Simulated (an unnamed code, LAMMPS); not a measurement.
# Liquid hydrogen fluoride at 293 K (108 atoms) in motion, part 2 of 3

Aim: follow liquid hydrogen fluoride at 293 K (108 atoms) for a short time with forces from DFT, then look at structure and electrons in the last frame.

unnamed code; Kohn-Sham DFT, PBE, PAW (set soft_2), plane waves.

The cell: 54 F and 54 H. The network of bonds at the start is that of the classical potential that made the cell. The Brillouin zone is sampled at Γ only, in a cell whose shortest periodic width is 12 Å.

So far. Step 3 (Single point at the start): The r.m.s. force component of 0.84 eV/Å sets the starting point.

**4. Dynamics started at 293 K**

A Langevin thermostat couples each atom to a heat bath, at the price of damped dynamics. The time step is 0.5 fs, short enough for the stretching of bonds to hydrogen.

Input file input.yaml:

```yaml
crystal:
  lattice:
    - [12.10814, 0.0, 0.0]
    - [0.0, 12.10814, 0.0]
    - [0.0, 0.0, 12.10814]
  atoms:
    [... the 108 atom lines of step 3 ...]
kpoints:
  mp_grid: { grid: [1, 1, 1] }
hamiltonian:
  xc: pbe
scf:
  occupations: { method: fermi_dirac, width: 0.025 }
output:
  forces: true
md:
  timestep: 0.5
  n_steps: 280
  ensemble: nvt_langevin
  temperature: 293
  initial_velocities: maxwell_boltzmann
  seed: 8453
```

The run is started by

```sh
$ dft run input.yaml --threads 4 --pin off --max-ram 8192MiB --backend cpu --events-out ev --progress --plain --runs-dir out
```

Numbers of over 12 decimals in the logs are rounded to 6 here.

Output:

```text
Warning: md: disabling space-group detection — thermal motion breaks the input geometry's symmetry, so no spatial operation reduces the k-mesh or symmetrises the density; time reversal is kept, so that k and −k are solved as one point where they differ and the mesh holds both, and exact exchange and, on two spinor components, a DFT+U term hold to it where the run has them: [...]
[...]
Crystal: 108 atoms, lattice volume = 1775.139 Å³
Basis set: ecut = 420 eV, 34697 PW (Γ), exchange–correlation on 162×162×162 points (8 copies of the dense FFT grid, shifted against one another)
Bands: 324, of which v1, the nominal top of the filled ones, is band 216 counted from 1 (215 counted from 0)
Symmetry: 1 space group operations
k-points: 1
[...]
SCF iter   1: F=—  HF=-44518.208166 eV  |F-HF|=—  |Δ(HF+E_count)|=         —  Δρ=4.05e-3  dr2=2.51e-1  ethr=1.77e-3  ⟨swp⟩=6.0  Hψ=1354  notcnv=0  defer=57
[...]
SCF iter   9: F=-44518.124094 eV  HF=-44518.124094 eV  |F-HF|=1.65e-7  |Δ(HF+E_count)|=   5.29e-7  Δρ=1.59e-6  dr2=4.02e-8  ethr=2.31e-11  ⟨swp⟩=5.0  Hψ=950  notcnv=0
SCF 1 converged in 9 iterations: F = -44518.124094 eV  dr2 = 4.02e-8
[...]
md step     0: t =     0.00 fs  T =   290.3 K  F+E_penalty+E_count = -44518.12409408 eV  E_kin = 4.052430 eV  (9 SCF iters)
[... from here on, the SCF cycles and remarks between the steps are left out ...]
md step     1: t =     0.50 fs  T =   285.0 K  F+E_penalty+E_count = -44518.09433560 eV  E_kin = 3.978016 eV  (7 SCF iters)
md step     2: t =     1.00 fs  T =   290.9 K  F+E_penalty+E_count = -44518.14280956 eV  E_kin = 4.060884 eV  (7 SCF iters)
md step     3: t =     1.50 fs  T =   298.5 K  F+E_penalty+E_count = -44518.26819384 eV  E_kin = 4.167496 eV  (7 SCF iters)
md step     4: t =     2.00 fs  T =   313.0 K  F+E_penalty+E_count = -44518.43872364 eV  E_kin = 4.368856 eV  (7 SCF iters)
md step     5: t =     2.50 fs  T =   327.4 K  F+E_penalty+E_count = -44518.60424275 eV  E_kin = 4.570618 eV  (5 SCF iters)
md step     6: t =     3.00 fs  T =   333.9 K  F+E_penalty+E_count = -44518.74321829 eV  E_kin = 4.661622 eV  (5 SCF iters)
md step     7: t =     3.50 fs  T =   335.8 K  F+E_penalty+E_count = -44518.85366581 eV  E_kin = 4.687462 eV  (5 SCF iters)
md step     8: t =     4.00 fs  T =   347.5 K  F+E_penalty+E_count = -44518.94849563 eV  E_kin = 4.851532 eV  (5 SCF iters)
md step     9: t =     4.50 fs  T =   348.7 K  F+E_penalty+E_count = -44519.04040103 eV  E_kin = 4.868396 eV  (5 SCF iters)
md step    10: t =     5.00 fs  T =   351.9 K  F+E_penalty+E_count = -44519.13787488 eV  E_kin = 4.912761 eV  (7 SCF iters)
md step    11: t =     5.50 fs  T =   355.3 K  F+E_penalty+E_count = -44519.25475407 eV  E_kin = 4.959567 eV  (5 SCF iters)
md step    12: t =     6.00 fs  T =   362.0 K  F+E_penalty+E_count = -44519.38936022 eV  E_kin = 5.054099 eV  (5 SCF iters)
md step    13: t =     6.50 fs  T =   370.4 K  F+E_penalty+E_count = -44519.53601699 eV  E_kin = 5.170897 eV  (5 SCF iters)
md step    14: t =     7.00 fs  T =   385.4 K  F+E_penalty+E_count = -44519.68825317 eV  E_kin = 5.380835 eV  (5 SCF iters)
md step    15: t =     7.50 fs  T =   395.9 K  F+E_penalty+E_count = -44519.84123139 eV  E_kin = 5.527256 eV  (5 SCF iters)
md step    16: t =     8.00 fs  T =   411.4 K  F+E_penalty+E_count = -44519.99626563 eV  E_kin = 5.743064 eV  (5 SCF iters)
md step    17: t =     8.50 fs  T =   421.4 K  F+E_penalty+E_count = -44520.15551736 eV  E_kin = 5.882432 eV  (5 SCF iters)
md step    18: t =     9.00 fs  T =   440.9 K  F+E_penalty+E_count = -44520.32379858 eV  E_kin = 6.155682 eV  (5 SCF iters)
md step    19: t =     9.50 fs  T =   450.7 K  F+E_penalty+E_count = -44520.49605265 eV  E_kin = 6.291935 eV  (5 SCF iters)
md step    20: t =    10.00 fs  T =   464.4 K  F+E_penalty+E_count = -44520.66342529 eV  E_kin = 6.482741 eV  (7 SCF iters)
md step    21: t =    10.50 fs  T =   471.4 K  F+E_penalty+E_count = -44520.81427101 eV  E_kin = 6.580688 eV  (5 SCF iters)
md step    22: t =    11.00 fs  T =   485.0 K  F+E_penalty+E_count = -44520.93392591 eV  E_kin = 6.771278 eV  (5 SCF iters)
md step    23: t =    11.50 fs  T =   486.8 K  F+E_penalty+E_count = -44521.00671409 eV  E_kin = 6.796147 eV  (5 SCF iters)
[...]
md step   273: t =   136.50 fs  T =   349.5 K  F+E_penalty+E_count = -44522.63034208 eV  E_kin = 4.879228 eV  (5 SCF iters)
md step   274: t =   137.00 fs  T =   346.9 K  F+E_penalty+E_count = -44522.61697408 eV  E_kin = 4.843091 eV  (5 SCF iters)
md step   275: t =   137.50 fs  T =   344.7 K  F+E_penalty+E_count = -44522.55819403 eV  E_kin = 4.812308 eV  (5 SCF iters)
md step   276: t =   138.00 fs  T =   348.2 K  F+E_penalty+E_count = -44522.47031469 eV  E_kin = 4.861099 eV  (5 SCF iters)
md step   277: t =   138.50 fs  T =   340.9 K  F+E_penalty+E_count = -44522.38912805 eV  E_kin = 4.759500 eV  (5 SCF iters)
md step   278: t =   139.00 fs  T =   334.3 K  F+E_penalty+E_count = -44522.35143968 eV  E_kin = 4.666574 eV  (5 SCF iters)
md step   279: t =   139.50 fs  T =   334.5 K  F+E_penalty+E_count = -44522.37790136 eV  E_kin = 4.670322 eV  (5 SCF iters)
md step   280: t =   140.00 fs  T =   336.6 K  F+E_penalty+E_count = -44522.45387608 eV  E_kin = 4.698627 eV  (7 SCF iters)
SCF converged after 7 iterations
Free energy (F): -44522.453876 eV
[...]
Internal energy: -44522.453876 eV  (E = F + TS)
E sigma→0 (E₀):  -44522.453876 eV
Fermi energy:    -2.407672 eV
[...]
--- Forces (eV/Å), atoms counted from 1 ---
  atom   1  F      0.59683958     1.13149964     0.22258078
  atom   2  H     -0.80764055    -0.84699264    -0.11477563
  atom   3  F      0.47345193     0.01554349    -0.37297743
  atom   4  H     -0.11383251     0.12213682     0.09158429
  atom   5  F     -0.07216448     0.02838840    -0.37323305
  atom   6  H      0.01656631    -0.02895968     0.23178236
  atom   7  F     -1.81730420     0.20507195    -0.07506422
  atom   8  H      1.88633091    -0.15933640    -0.01224901
  atom   9  F     -1.70788020     1.11285536    -0.36071038
  atom  10  H      1.39055466    -1.59177100     0.54791768
  atom  11  F      1.07600468    -0.37506823    -0.56078685
  atom  12  H     -0.67705239     0.04637523     0.49515651
  atom  13  F      0.81092215     0.79155644     0.54544755
  atom  14  H     -0.60355421    -0.68502571    -0.38214937
[...]
atom 107  F     -0.18973644    -0.32282190     0.15958623
  atom 108  H      0.15243132     0.26328149    -0.04178711
  max |Σ_I F_I| component: 2.69e-5 eV/Å
--- MD trajectory: 280 steps, t = 0.0 → 140.0 fs ---
  final state: T = 336.6 K   F+E_penalty+E_count = -44522.45387608 eV   E_kin = 4.698627 eV
```

The job ended after 32 min (4 threads of Arm Neoverse V2, shared host; peak memory 1.9 GiB).

The program notes that it switched symmetry off.

Rows from the run:

```csv
time (fs),T (K),potential (meV/atom)
0.0,290,0.0
9.5,451,-22.0
18.5,383,-15.3
28.0,439,-26.2
37.5,472,-33.0
46.5,444,-32.9
56.0,483,-42.1
65.5,467,-41.6
74.5,442,-43.2
84.0,449,-44.7
93.5,386,-42.6
102.5,333,-37.9
112.0,338,-41.0
121.5,313,-39.0
130.5,296,-37.5
140.0,337,-40.1
```

Mean square displacement from the first frame to the last: F 0.56 Å², H 0.45 Å².

Table of mean square displacement by time lag:

```csv
time lag (fs),F (Å²),H (Å²)
0.5,1.6e-5,2.2e-4
3.0,5.6e-4,0.00713
6.0,0.00220,0.0232
9.0,0.00484,0.0434
12.0,0.00846,0.0687
14.5,0.0122,0.0904
17.5,0.0174,0.111
20.5,0.0235,0.126
23.5,0.0303,0.137
26.5,0.0378,0.142
29.0,0.0447,0.142
32.0,0.0536,0.139
35.0,0.0633,0.137
38.0,0.0736,0.134
41.0,0.0846,0.134
43.5,0.0943,0.137
46.5,0.106,0.144
49.5,0.119,0.154
52.5,0.132,0.167
55.5,0.146,0.182
58.0,0.158,0.196
61.0,0.172,0.212
64.0,0.187,0.229
67.0,0.202,0.244
70.0,0.217,0.259
```

The drift taken off is the plain mean over atoms, not the centre of mass, so with hydrogen in the cell the heavy atoms' values at short lags are too large.

Over the second half of 140 fs the temperature averages 366 K, falling from about 433 to 317 K (means over the first and last quarter of that half). From first frame to last F has the largest mean square displacement, 0.56 Å² at the end; the farthest move is 1.83 Å. The mean temperature of 366 K lies well off the 293 K of the input, so the thermostat hasn't yet brought the run to equilibrium. The run spans 0.14 ps, too short for its means to be equilibrium values.

**5. Local order late in the run**

The g(r) is a mean over the second half.

Density 1.01 g/cm³, 16.44 Å³ an atom.

Mean of 14 frames. Pair distribution functions g(r), in bins of 0.2 Å:

```csv
r (Å),total,F-F,F-H,H-H
0.80,0.05,0.00,0.09,0.00
1.00,7.01,0.00,13.98,0.00
1.20,0.00,0.00,0.00,0.00
1.40,0.28,0.00,0.56,0.00
1.60,1.22,0.00,2.42,0.00
1.80,0.65,0.00,1.28,0.03
2.00,0.37,0.00,0.37,0.71
2.20,0.49,0.00,0.11,1.74
2.40,0.74,0.99,0.20,1.58
2.60,0.97,2.46,0.31,0.83
2.80,0.81,1.45,0.55,0.69
3.00,1.03,1.09,1.14,0.76
3.20,1.16,0.87,1.37,1.00
3.40,1.08,0.96,1.28,0.81
3.60,1.08,0.93,1.24,0.89
3.80,1.09,0.92,1.18,1.08
4.00,0.99,0.94,1.07,0.88
4.20,1.03,1.03,0.98,1.13
4.40,1.06,1.11,0.91,1.34
4.60,0.99,1.02,0.89,1.19
4.80,0.97,1.05,0.90,1.04
5.00,0.94,1.03,0.91,0.92
5.20,0.94,0.96,0.98,0.86
5.40,0.98,0.84,1.08,0.92
5.60,0.97,0.90,1.05,0.86
5.80,1.00,0.96,1.02,0.97
6.00,1.02,1.06,1.02,0.98
```

(Continued in part 3 of 3.)

[Logs are printed without paths, hosts, clocks, repeated set-up lines and the standing remarks that a program may print on its own settings, such as how far it seeks lower states.]

[Hosts, paths, dates, database ids (printed as entryN), source tags and the programs' standing remarks are cut or masked in the printed files.]
